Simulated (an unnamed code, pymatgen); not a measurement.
**An unknown phase: cell and symmetry from its lines**

A single-phase powder gives the lines below with neutrons of λ = 1.494 Å. It contains Hg and Rb.

The pattern is calculated, not measured: kinematic powder neutron diffraction, constant wavelength, bound coherent scattering lengths of natural elements, Lorentz factor 1/(sin² θ cos θ), nuclear scattering alone (pymatgen; no thermal factor). In this Laue class inequivalent planes fall at the same angle; a line is named by one strong member, which may differ between radiations. Listed are all lines between 0° and 65°.

| 2θ (°) | d (Å) | I |
| --- | --- | --- |
| 18.635 | 4.6139 | 4.5 |
| 21.663 | 3.9750 | 10.0 |
| 24.231 | 3.5591 | 100.0 |
| 32.649 | 2.6577 | 56.8 |
| 36.333 | 2.3959 | 46.6 |
| 37.787 | 2.3069 | 14.5 |
| 37.855 | 2.3029 | 3.5 |
| 41.135 | 2.1263 | 6.0 |
| 42.697 | 2.0520 | 2.8 |
| 44.153 | 1.9875 | 32.9 |
| 49.476 | 1.7851 | 2.2 |
| 49.641 | 1.7795 | 26.9 |
| 53.424 | 1.6618 | 47.7 |
| 53.476 | 1.6603 | 1.9 |
| 55.779 | 1.5970 | 22.3 |
| 57.280 | 1.5585 | 3.4 |
| 58.118 | 1.5380 | 0.6 |
| 58.462 | 1.5297 | 41.4 |
| 62.912 | 1.4315 | 1.5 |
| 63.053 | 1.4286 | 37.0 |

Find the lattice, the cell and the symmetry.

A cell with hexagonal axes accounts for every line: 1/d² = 4(h² + hk + k²)/(3a²) + l²/c². Least squares over the listed lines gives 4/(3a²) = 0.058068 and 1/c² = 0.005220 Å⁻².

```
2θ (°)  1/d² obs  hkl  1/d² calc
18.635   0.04698  003    0.04698
21.663   0.06329  101    0.06329
24.231   0.07894  012    0.07895
32.649   0.14158  104    0.14158
36.333   0.17420  110    0.17420
37.787   0.18791  006    0.18790
37.855   0.18856  015    0.18856
41.135   0.22118  113    0.22118
42.697   0.23750  021    0.23749
44.153   0.25315  202    0.25315
49.476   0.31382  107    0.31382
49.641   0.31579  024    0.31578
53.424   0.36210  116    0.36211
53.476   0.36275  205    0.36276
55.779   0.39212  018    0.39212
57.280   0.41170  211    0.41170
58.118   0.42278  009    0.42278
58.462   0.42736  122    0.42735
62.912   0.48802  027    0.48803
63.053   0.48999  214    0.48999
```

Cell: a = 4.7918 Å, c = 13.8416 Å; volume 275.2 Å³.

All indices obey -h+k+l=3n, so the lattice is rhombohedrally centred (R). The space group sets no further condition on zones or rows. Absences alone leave R3, R-3, R32, R3m and R-3m; intensities must choose among them.

The lines alone don't give the cell's content. In the model, 3 formula units of RbHg fill the cell, 45.9 Å³ a site, density 5.18 g/cm³.

Structure used (RbHg, R-3m (no. 166)):

| site | atom | x | y | z |
| --- | --- | --- | --- | --- |
| 3a | Hg | 0 | 0 | 0 |
| 3b | Rb | 2/3 | 1/3 | 5/6 |

The structure is made up (other elements in a known structure type) and was relaxed with DFT (PBEsol) in that symmetry; it need not be stable.

Wall times of the underlying runs (RbHg), all on 4 threads of Intel Xeon 6975P-C (Granite Rapids), shared host:

| program | run | level | atoms | k-mesh | cutoff | wall time |
| --- | --- | --- | --- | --- | --- | --- |
| pymatgen | neutron powder pattern | – | – | – | – | 0.98 s |
| unnamed code | cell relaxation | PBEsol | 2 | 7×7×7 | 420 eV | 13 s |

[Logs are printed without paths, hosts, clocks, repeated set-up lines and the standing remarks that a program may print on its own settings, such as how far it seeks lower states.]

[A formula made up here can match a known compound.]
